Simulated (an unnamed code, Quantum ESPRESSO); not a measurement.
# Evanescent states of ZrO2, fluorite type, lattice constant set to 4.867 Å, part 3 of 3

Wanted: the complex band structure of ZrO2, fluorite type, lattice constant set to 4.867 Å, as for a tunnel barrier.

Quantum ESPRESSO 7.5; plane-wave DFT, LDA, PseudoDojo norm-conserving pseudopotentials; cross-check by the unnamed code with PAW datasets.

So far. Step 2 (SCF with pw.x): The run needed 11 iterations to bring the estimated error under 1e-09 Ry.

### Step 4. Complex band structure, with nz1 = 3

Level of this step: complex band structure by pwcond; plane-wave DFT, LDA, PseudoDojo norm-conserving pseudopotentials (Quantum ESPRESSO).

How much does a setting matter? One run is repeated with a change.

cbs.w.in

```
&inputcond
  outdir = './out'
  prefixl = 'scf'
  band_file = 'cbs.w'
  ikind = 0
  ewind = 4.0
  epsproj = 1e-05
  nz1 = 3
  energy0 = 6.9
  denergy = -0.23
/
4
  0.00000000 0.00000000 1.00000000
  0.50000000 0.00000000 1.00000000
  0.50000000 0.50000000 1.00000000
  0.25000000 0.00000000 1.00000000
40
```

Launch:

```bash
$ OMP_NUM_THREADS=1 mpirun -n 2 pwcond.x -in cbs.w.in > cbs.w.out
```

Numbers of over 12 decimals in the logs are rounded to 6 here.

Output:

```text
[banner, memory and clock lines left out]
Program PWCOND v.7.5 starts
[citation notice left out]

[...]
./out/scf.save/

     IMPORTANT: XC functional enforced from input :
     Exchange-correlation= PW
                           (   1   4   0   0   0   0   0)
     Any further DFT definition will be discarded
     Please, verify this is what you really want

     Check: negative core charge=   -0.000004
     Reading collected, re-writing distributed wavefunctions

===== INPUT FILE containing the left lead =====

     GEOMETRY:

     lattice parameter (alat)  =       6.5035  a.u.
     the volume                =     389.0009 (a.u.)^3
     the cross section         =      42.2951 (a.u.)^2
     l of the unit cell        =       1.4142 (alat)
     number of atoms/cell      =            6
     number of atomic types    =            2

     crystal axes: (cart. coord. in units of alat)
               a(1) = (  1.0000  0.0000  0.0000 )
               a(2) = (  0.0000  1.0000  0.0000 )
               a(3) = (  0.0000  0.0000  1.4142 )

   Cartesian axes

     site n.     atom                  positions (alat units)
          1        Zr     tau(  1)=(  0.0000  0.0000  1.4142  )
          2        O      tau(  2)=(  0.5000  0.0000  0.3536  )
          3        O      tau(  3)=(  0.0000  0.5000  0.3536  )
          4        Zr     tau(  4)=(  0.5000  0.5000  0.7071  )
          5        O      tau(  5)=(  0.5000  0.0000  1.0607  )
          6        O      tau(  6)=(  0.0000  0.5000  1.0607  )

     nr1s                      =           36
     nr2s                      =           36
     nr3s                      =           50
     nr1sx                     =           36
     nr2sx                     =           36
     nr3sx                     =           50
     nr1                       =           36
     nr2                       =           36
     nr3                       =           50
     nr1x                      =           36
     nr2x                      =           36
     nr3x                      =           50

 _______________________________
  Radii of nonlocal spheres:

     type       ibeta     ang. mom.          radius (alat units)
       Zr         1         0                    0.2322
       Zr         2         0                    0.2399
       Zr         3         1                    0.2368
       Zr         4         1                    0.2399
       Zr         5         2                    0.2368
       Zr         6         2                    0.2337
       O          1         0                    0.2060
       O          2         0                    0.2076
       O          3         1                    0.2214
       O          4         1                    0.2230
       O          5         2                    0.2091
----- General information -----

----- Complex band structure calculation -----

     nrx                       =           36
     nry                       =           36
     nz1                       =            3

     energy0               =         6.9E+00
     denergy               =        -2.3E-01
     nenergy               =         40
     ecut2d                =         7.2E+01
     ewind                 =         4.0E+00
     epsproj               =         1.0E-05

     number of k_|| points=    4
                       cryst. coord.
        k(    1) = (   0.0000000   0.0000000), wk =   0.2500000
        k(    2) = (   0.5000000   0.0000000), wk =   0.2500000
        k(    3) = (   0.5000000   0.5000000), wk =   0.2500000
        k(    4) = (   0.2500000   0.0000000), wk =   0.2500000
----- Information about left lead -----

     nocros                   =           18
     noins                    =           70
     norb                     =          106
     norbf                    =          106
     nrz                      =           50

      iorb      type   ibeta   ang. mom.   m       position (alat)
        1        1       1        0        1   taunew(   1)=(  0.0000  0.0000  0.0000)
        2        1       2        0        1   taunew(   2)=(  0.0000  0.0000  0.0000)
[...]
106        1       6        2        5   taunew( 106)=(  0.0000  0.0000  1.4142)
 ngper, shell number =          241          35
 ngper, n2d =          241         123
---  E-Ef =    6.9000000  k =    0.0000000   0.0000000
---  ie =          1  ik =          1
 Nchannels of the left tip =            0
 Right moving states:
   k1(2pi/a)   k2(2pi/a)   E-Ef (eV)
 Left moving states:
   k1(2pi/a)   k2(2pi/a)   E-Ef (eV)

---  E-Ef =    6.6700000  k =    0.0000000   0.0000000
---  ie =          2  ik =          1
 Nchannels of the left tip =            0
 Right moving states:
   k1(2pi/a)   k2(2pi/a)   E-Ef (eV)
 Left moving states:
   k1(2pi/a)   k2(2pi/a)   E-Ef (eV)
[... further energies and points left out ...]
---  E-Ef =   -1.8400000  k =    0.2500000   0.0000000
---  ie =         39  ik =          4
 Nchannels of the left tip =            4
 Right moving states:
   k1(2pi/a)   k2(2pi/a)   E-Ef (eV)
   0.1963801   0.0000000  -1.8400000
  -0.2863293  -0.0000000  -1.8400000
   0.3197428   0.0000000  -1.8400000
  -0.3352860  -0.0000000  -1.8400000
 Left moving states:
   k1(2pi/a)   k2(2pi/a)   E-Ef (eV)
  -0.1963801   0.0000000  -1.8400000
   0.2863293  -0.0000000  -1.8400000
  -0.3197428   0.0000000  -1.8400000
   0.3352860  -0.0000000  -1.8400000

---  E-Ef =   -2.0700000  k =    0.2500000   0.0000000
---  ie =         40  ik =          4
 Nchannels of the left tip =            4
 Right moving states:
   k1(2pi/a)   k2(2pi/a)   E-Ef (eV)
   0.1421023   0.0000000  -2.0700000
   0.3060675  -0.0000000  -2.0700000
  -0.3187431   0.0000000  -2.0700000
  -0.3683679  -0.0000000  -2.0700000
 Left moving states:
   k1(2pi/a)   k2(2pi/a)   E-Ef (eV)
  -0.1421023   0.0000000  -2.0700000
  -0.3060675  -0.0000000  -2.0700000
   0.3187431   0.0000000  -2.0700000
   0.3683679  -0.0000000  -2.0700000

[...]
```

The changed values were drawn from a wide range, not chosen for quality; the comparison shows what they did here together.

Beside the run it was changed from:

```csv
quantity,this run,unchanged run,difference
peak of the smallest κ at the zone centre (Å⁻¹),0.261,0.263,-0.0020
"peak of the smallest κ at (1/2, 0) (Å⁻¹)",0.452,0.453,-0.0010
"peak of the smallest κ at (1/2, 1/2) (Å⁻¹)",0.529,0.529,0
```

The physical values in this table move by up to 0.76 %.

### Step 5. The same in the unnamed code

A second code with its own PAW datasets, on the same atoms.

Level of this step: plane-wave DFT, LDA, unnamed-code PAW (unnamed code).

input.yaml

```yaml
crystal:
  lattice:
    - [3.441488704, 0.0, 0.0]
    - [0.0, 3.441488704, 0.0]
    - [0.0, 0.0, 4.867]
  atoms:
    - { symbol: Zr, position: [0.0, 0.0, 0.0] }
    - { symbol: O, position: [0.5, 0.0, 0.25] }
    - { symbol: O, position: [0.0, 0.5, 0.25] }
    - { symbol: Zr, position: [0.5, 0.5, 0.5] }
    - { symbol: O, position: [0.5, 0.0, 0.75] }
    - { symbol: O, position: [0.0, 0.5, 0.75] }
kpoints:
  mp_grid: { grid: [8, 8, 6] }
hamiltonian:
  xc: lda
scf:
  occupations: { method: fixed }
  convergence: { dr2_threshold: 1.0e-09 }
output:
  transmission:
    leads: [[0, 0]]
    kpoints: [[0, 0], [0.5, 0], [0.5, 0.5], [0.25, 0]]
    e_range: [-2.07, 6.9]
    de: 0.23
```

Launch:

```bash
$ dft run input.yaml --threads 2 --pin off --max-ram 4096MiB --backend cpu --events-out ev --progress --plain --runs-dir out
```

Output:

```text
Engine: dft, aarch64-unknown-linux-gnu
Pseudopotentials: kind: paw
Pseudopotential: Zr, paw, valence charge 12, recommended cutoff 420 eV (normal), Zr.paw
Pseudopotential: O, paw, valence charge 6, recommended cutoff 420 eV (normal), O.paw
Functional definition: SPW92
  exchange = slater_x
  correlation = pw_c
Crystal: 6 atoms, lattice volume = 57.644 Å³
Basis set: ecut = 420 eV, 1125 PW (Γ)
Bands: 30, of which v1, the nominal top of the filled ones, is band 24 counted from 1 (23 counted from 0)
Symmetry: 32 space group operations
Space group: Fm-3m (ITA 225), of the structure as read, at distance tolerance 3.9e-5 Å
k-points: 60 of 384
Non-local potential: Zr, projectors of the file, l = 0: 3, l = 1: 2, l = 2: 2, l = 3: 2
Non-local potential: O, projectors of the file, l = 0: 2, l = 1: 2, l = 2: 1
PAW form: soft (Blöchl's): semilocal exchange-correlation on the pseudo side does not see the compensation charge
PAW frozen core: Zr, regenerated for the run's functional, and the local potential with it (the file was generated under x = pbe(κ = 0.804, μ = 0.219515), c = pbe(β = 0.066725))
PAW frozen core: O, regenerated for the run's functional, and the local potential with it (the file was generated under x = pbe(κ = 0.804, μ = 0.219515), c = pbe(β = 0.066725))
PAW one-centre angular grid: Zr, 590 points (default); XC on 64 Gauss nodes
PAW one-centre angular grid: O, 110 points (default); XC on 64 Gauss nodes
Initial density: superposition of atomic densities (neutral atoms: chi_scale 0, normalization atom), corrected by the library's trained network
Initial wavefunctions: pseudopotential atomic-orbital guess
Functional: x = slater, c = lda
SCF iter   1: F=—  HF=-10386.599954 eV  |F-HF|=—  |Δ(HF+E_count)|=         —  Δρ=1.72e-2  dr2=1.38e-1  ethr=1.77e-3  ⟨swp⟩=4.3  Hψ=6734  notcnv=0  defer=146
preconditioner: auto → Resta (q_TF=auto, 2.646 Å⁻¹)  ε∞=4.5  [insulator: Δε(μ)=3.369 eV  Ē_g=17.285 eV  n_scr=20 (ndim 8)  ℏωp=32.4 eV  f_vac=0.014  ε∞_Penn≈4.5]
SCF iter   2: F=—  HF=-10386.564614 eV  |F-HF|=—  |Δ(HF+E_count)|=   3.53e-2  Δρ=4.43e-3  dr2=4.09e-3  ethr=2.88e-4  ⟨swp⟩=2.0  Hψ=3046  notcnv=0  defer=228
SCF iter   3: F=—  HF=-10386.563676 eV  |F-HF|=—  |Δ(HF+E_count)|=   9.38e-4  Δρ=2.30e-3  dr2=1.45e-3  ethr=8.51e-6  ⟨swp⟩=2.1  Hψ=2572  notcnv=0  defer=237
SCF iter   4: F=—  HF=-10386.563351 eV  |F-HF|=—  |Δ(HF+E_count)|=   3.25e-4  Δρ=8.26e-4  dr2=2.12e-4  ethr=3.02e-6  ⟨swp⟩=1.8  Hψ=1766  notcnv=0  defer=238
SCF iter   5: F=—  HF=-10386.563296 eV  |F-HF|=—  |Δ(HF+E_count)|=   5.43e-5  Δρ=1.45e-4  dr2=7.56e-6  ethr=4.41e-7  ⟨swp⟩=2.2  Hψ=2991  notcnv=0  defer=120
SCF iter   6: F=—  HF=-10386.563297 eV  |F-HF|=—  |Δ(HF+E_count)|=   3.62e-7  Δρ=1.73e-5  dr2=1.15e-7  ethr=1.58e-8  ⟨swp⟩=2.0  Hψ=2370  notcnv=0  defer=120
SCF iter   7: F=—  HF=-10386.563296 eV  |F-HF|=—  |Δ(HF+E_count)|=   8.96e-7  Δρ=2.05e-6  dr2=9.05e-10  ethr=2.08e-12  ⟨swp⟩=8.0  Hψ=7960  notcnv=0
SCF iter   8: F=-10386.563296 eV  HF=-10386.563296 eV  |F-HF|=1.09e-11  |Δ(HF+E_count)|=  3.64e-12  Δρ=1.65e-7  dr2=5.45e-12  ethr=1.89e-12  ⟨swp⟩=1.1  Hψ=5080  notcnv=0
SCF 1 converged in 8 iterations: F = -10386.563296 eV  dr2 = 5.45e-12
  greatest PAW one-centre occupation: 0.997 electrons in one spin orbital (limit 2), on the Zr atom at site 3 (counted from 0), in its partial waves of l = 0
transmission: 12 of 48 steps passed
transmission: 24 of 48 steps passed
transmission: 36 of 48 steps passed
transmission: 48 of 48 steps passed
SCF converged after 8 iterations
Free energy (F): -10386.563296 eV
Harris-Foulkes:  -10386.563296 eV  (|F-HF|=1.09e-11)
Internal energy: -10386.563296 eV  (E = F + TS)
E sigma→0 (E₀):  -10386.563296 eV
Fermi energy:    14.111562 eV
--- Per-component energies (eV) ---
  E_band       = -25.860003
  E_kinetic    = 1397.589064
  E_local      = -2079.168898  (includes V_loc(G=0)·N_el)
  E_nonlocal   = 359.586671
  E_hartree    = 689.871082
  E_xc         = -623.152689
  E_vxc        = -770.061106  (∫ρ·V_xc dr)
  E_paw        = -6286.953887  (= ΣΔE_a)
  E_vpaw       = -313.557986  (= ΣTr[D̂ρ^β])
  E_aug_tail   = 0.010084  (compensation charges beyond the density's cutoff)
  E_ewald      = -3845.473211
  E_core_change = 1.128488  (= ΣΔE_core)
  E_smearing   = -0.000000  (= −TS)
  E_closure    = 0.000000  (closes the sum)
  Σ components = -10386.563296   (vs F -10386.563296, Δ=0.00e0)
--- Band table (eV; the first three rows and the last of 60) ---
  k-point 0: bands = [... 20 lower, 13.5208, 13.5208, 13.5208, 14.1115, 17.7027, 17.7027, 18.2554, 19.4999, ... 2 higher]
  k-point 1: bands = [... 20 lower, 12.8084, 13.5260, 13.5566, 13.5566, 17.7992, 18.0681, 18.3849, 19.3454, ... 2 higher]
  k-point 2: bands = [... 20 lower, 13.2595, 13.2595, 13.6127, 13.6127, 18.0757, 18.6180, 18.6745, 18.9573, ... 2 higher]
  k-point 59: bands = [... 20 lower, 12.5474, 12.5474, 13.8671, 13.8671, 19.0577, 19.0577, 19.2973, 19.2973, ... 2 higher]
--- Transmission ---
  basis      : 101 plane waves across, 12 finite elements along
  points     : 4, as listed
  energies   : 40 from -2.070000 to 6.900000 eV about the Fermi level, 0.230000 eV apart; the leads are filled to 1.795557 eV, and channels, transmission and decay are at 1.840000 eV
  crystal 0  : O4Zr2, at the sites [0, 0], period 4.8670 Å: whole cells are its period
    offset         : up to 0.0000 Å between an atom of the period and one for which it stands
    channels       : 0.000000e0 a spin
    conductance    : none, the energies end too early or step too widely for 300 K: set another output.transmission.e_range or a lower de, or, where they end at an eighth of basis.ecutwfc, a higher one
    slowest decay  : 0.2630 /Å at (0.0000, 0.0000)
```

Wall time 45 s (2 threads); peak memory 0.38 GiB; 50 s of CPU time.

Numbers from this step:

| Item | Value |
| --- | --- |
| free energy | -10386.5633 eV |
| gap by band count | 3.591 eV |
| symmetry operations | 32 |
| slowest decay at the grid energy nearest mid-gap | 0.263 Å⁻¹ |
| peak of the smallest κ at the zone centre | 0.2630 Å⁻¹ |
| energy of the peak at the zone centre | 1.84 eV |
| peak of the smallest κ at (1/2, 0) | 0.4562 Å⁻¹ |
| peak of the smallest κ at (1/2, 1/2) | 0.5288 Å⁻¹ |
| peak of the smallest κ at (1/4, 0) | 0.3243 Å⁻¹ |
| valence top, on the run's zero | 14.11 eV |

K across = (0, 0) in the cell's reciprocal vectors; values within 0.0025 1/Å of each other count once, columns are sorted by size at each energy, a dash where no further value was kept. Im kz of the slowest decaying states against energy, zero at the highest filled level of the SCF mesh:

```csv
energy (eV),decay 1 (Å⁻¹),decay 2 (Å⁻¹),decay 3 (Å⁻¹)
-2.07,0.159,0.807,1.00
-1.84,0.101,0.765,0.990
-1.38,0.660,0.964,1.17
-1.15,0.588,0.951,1.15
-0.92,0.488,0.937,1.13
-0.46,0.0858,0.148,0.907
-0.23,0.138,0.341,0.891
0.00,0.00667,0.172,0.426
0.46,0.176,0.216,0.525
0.69,0.211,0.232,0.558
0.92,0.240,0.244,0.586
1.38,0.259,0.282,0.627
1.61,0.262,0.299,0.644
1.84,0.263,0.313,0.657
2.30,0.255,0.334,0.649
2.53,0.245,0.343,0.616
2.99,0.208,0.354,0.519
3.22,0.174,0.358,0.412
3.45,0.114,0.257,0.360
3.91,0.269,0.361,0.627
4.14,0.0347,0.359,0.598
4.37,0.356,0.569,0.704
4.83,0.139,0.344,0.514
5.06,0.243,0.336,0.488
5.29,0.301,0.326,0.462
5.75,0.298,0.305,0.371
5.98,0.280,0.379,0.385
6.21,0.258,0.356,0.409
6.67,0.196,0.288,0.431
6.90,0.148,0.242,0.437
```

K across = (0, 0) in the cell's reciprocal vectors. Re kz of states that move upwards against energy, zero at the highest filled level of the SCF mesh:

```csv
energy (eV),channel 1 (Å⁻¹),channel 2 (Å⁻¹),channel 3 (Å⁻¹),channel 4 (Å⁻¹)
-2.07,-0.451,-0.333,-,-
-1.38,-0.350,-0.228,0.212,0.212
-0.69,-0.235,-0.0745,0.524,0.524
-0.23,-0.131,-,-,-
0.00,-,-,-,-
0.46,-,-,-,-
1.15,-,-,-,-
1.84,-,-,-,-
2.53,-,-,-,-
2.99,-,-,-,-
3.68,0.0972,0.207,-,-
4.37,0.293,0.370,0.642,-
5.06,-0.323,-,-,-
5.52,-,-,-,-
6.21,-,-,-,-
6.90,-,-,-,-
```

K across = (1/2, 0) in the cell's reciprocal vectors; values within 0.0025 1/Å of each other count once, columns are sorted by size at each energy, a dash where no further value was kept. Im kz of the slowest decaying states against energy, zero at the highest filled level of the SCF mesh:

```csv
energy (eV),decay 1 (Å⁻¹),decay 2 (Å⁻¹),decay 3 (Å⁻¹)
-2.07,0.128,0.197,1.11
-1.84,0.0818,0.317,1.10
-1.61,0.142,0.392,1.09
-1.38,0.228,0.448,1.07
-1.15,0.282,0.492,1.06
-0.92,0.322,0.528,1.04
-0.69,0.354,0.558,1.03
-0.46,0.131,0.379,0.582
-0.23,0.236,0.399,0.602
0.00,0.302,0.416,0.619
0.46,0.389,0.439,0.642
0.69,0.421,0.447,0.649
0.92,0.448,0.452,0.653
1.15,0.455,0.471,0.655
1.38,0.456,0.491,0.655
1.61,0.455,0.507,0.652
1.84,0.452,0.520,0.648
2.07,0.446,0.530,0.643
2.30,0.438,0.534,0.638
2.53,0.427,0.533,0.635
2.76,0.414,0.523,0.634
2.99,0.397,0.505,0.637
3.22,0.376,0.477,0.641
3.45,0.350,0.438,0.647
3.68,0.317,0.382,0.653
3.91,0.273,0.293,0.648
4.14,0.211,0.602,0.667
4.37,0.0961,0.535,0.675
4.83,0.444,0.692,-
5.06,0.460,0.701,-
5.29,0.464,0.710,-
5.52,0.175,0.459,0.720
5.75,0.256,0.447,0.731
5.98,0.310,0.429,0.742
6.21,0.351,0.406,0.753
6.44,0.375,0.383,0.764
6.67,0.336,0.408,0.775
6.90,0.285,0.429,0.785
```

K across = (1/2, 1/2) in the cell's reciprocal vectors; values within 0.0025 1/Å of each other count once, columns are sorted by size at each energy, a dash where no further value was kept. Table of Im kz of the slowest decaying states by energy, zero at the highest filled level of the SCF mesh:

```csv
energy (eV),decay 1 (Å⁻¹),decay 2 (Å⁻¹),decay 3 (Å⁻¹)
-2.07,0.385,0.554,-
-1.84,0.346,0.410,-
-1.61,0.199,0.431,-
-1.38,0.332,0.450,1.50
-1.15,0.407,0.418,0.466
-0.92,0.420,0.480,1.46
-0.69,0.393,0.492,0.534
-0.46,0.313,0.502,0.577
-0.23,0.510,0.614,1.39
0.00,0.0206,0.517,0.646
0.46,0.491,0.526,0.700
0.69,0.528,0.567,0.723
0.92,0.529,0.624,0.743
1.15,0.528,0.668,0.762
1.38,0.525,0.704,0.779
1.61,0.520,0.733,0.795
1.84,0.514,0.757,0.809
2.07,0.505,0.777,0.822
2.30,0.493,0.794,0.834
2.53,0.478,0.808,0.845
2.76,0.460,0.820,0.855
2.99,0.436,0.829,0.864
3.22,0.406,0.836,0.872
3.45,0.367,0.842,0.880
3.68,0.314,0.845,0.882
3.91,0.234,0.841,0.847
4.14,0.0294,0.798,0.848
4.37,0.751,0.847,0.903
4.83,0.638,0.840,0.910
5.06,0.0810,0.558,0.835
5.29,0.417,0.828,0.915
5.52,0.343,0.819,0.916
5.75,0.445,0.808,0.885
5.98,0.501,0.796,0.846
6.21,0.540,0.781,0.802
6.44,0.569,0.752,0.764
6.67,0.592,0.691,0.745
6.90,0.609,0.722,0.912
```

K across = (1/4, 0) in the cell's reciprocal vectors; values within 0.0025 1/Å of each other count once, columns are sorted by size at each energy, a dash where no further value was kept. Table of Im kz of the slowest decaying states by energy, zero at the highest filled level of the SCF mesh:

```csv
energy (eV),decay 1 (Å⁻¹),decay 2 (Å⁻¹),decay 3 (Å⁻¹)
-2.07,0.318,0.337,0.641
-1.84,0.102,0.183,0.621
-1.38,0.415,0.588,1.43
-1.15,0.110,0.294,0.667
-0.92,0.240,0.429,0.704
-0.46,0.0193,0.356,0.540
-0.23,0.120,0.131,0.393
0.00,0.181,0.185,0.421
0.46,0.242,0.262,0.462
0.69,0.264,0.289,0.477
0.92,0.282,0.311,0.488
1.38,0.307,0.345,0.503
1.61,0.315,0.358,0.507
1.84,0.321,0.368,0.508
2.30,0.324,0.382,0.504
2.53,0.322,0.385,0.498
2.99,0.305,0.385,0.477
3.22,0.288,0.380,0.461
3.45,0.263,0.371,0.440
3.91,0.161,0.331,0.372
4.14,0.284,0.311,0.574
4.37,0.169,0.188,0.547
4.83,0.0738,0.474,0.527
5.06,0.246,0.550,0.649
5.29,0.304,0.575,0.616
5.75,0.234,0.348,0.530
5.98,0.287,0.352,0.490
6.21,0.324,0.348,0.454
6.67,0.313,0.372,0.386
6.90,0.279,0.346,0.386
```

### Step 6. The arithmetic

T falls as exp(−2κd). With κ = 0.263 1/Å, 10 Å of barrier pass exp(−2 × 0.263 × 10) = 0.0052 of that channel, interfaces aside.

### Step 7. Summary of results

| Item | Value |
| --- | --- |
| gap on the SCF mesh | 3.60 eV |
| smallest κ at mid-gap among the four k points, at the zone centre | 0.263 Å⁻¹ |
| peak of the smallest κ in the stop band at the zone centre | 0.263 Å⁻¹ |
| peak of the smallest κ in the stop band at (1/2, 0) | 0.453 Å⁻¹ |
| peak of the smallest κ in the stop band at (1/2, 1/2) | 0.529 Å⁻¹ |
| energy of the peak at the zone centre, over the highest filled level | 1.61 eV |
| peak at the zone centre by the unnamed code | 0.263 Å⁻¹ |

In words: With a gap of 3.60 eV on the mesh, the smallest κ at mid-gap among the four k points, at the zone centre is 0.263 Å⁻¹ (LDA, PseudoDojo norm-conserving). For a barrier with the Fermi level at mid-gap the slowest state found, at the zone centre, loses a factor of ten in probability every 4.4 Å or so. Stop bands away from the zone centre are mostly wider than the gap, so their peaks can lie above the conduction bottom. At the zone centre pwcond's peak is 0.263 and the unnamed code's 0.263 1/Å, 0 % apart. The cell is the a/√2 one, turned by 45°, with two primitive cells, so X along [001] folds onto kz = 0. A semilocal gap is too small, often by a third to a half and by more in narrow-gap crystals, so real barriers decay faster. Spin-orbit coupling is left out; depending on the atoms that carry the levels of interest, it can split and shift them by tens to hundreds of meV.

[Logs are printed without paths, hosts, clocks, repeated set-up lines and the standing remarks that a program may print on its own settings, such as how far it seeks lower states.]

[Hosts, paths, dates, database ids (printed as entryN), source tags and the programs' standing remarks are cut or masked in the printed files.]

[Maps of the electrostatic potential energy from the unnamed code leave out the sawtooth potential of an applied field or a dipole correction, so their vacuum need not be flat; planar profiles and work functions include it.]
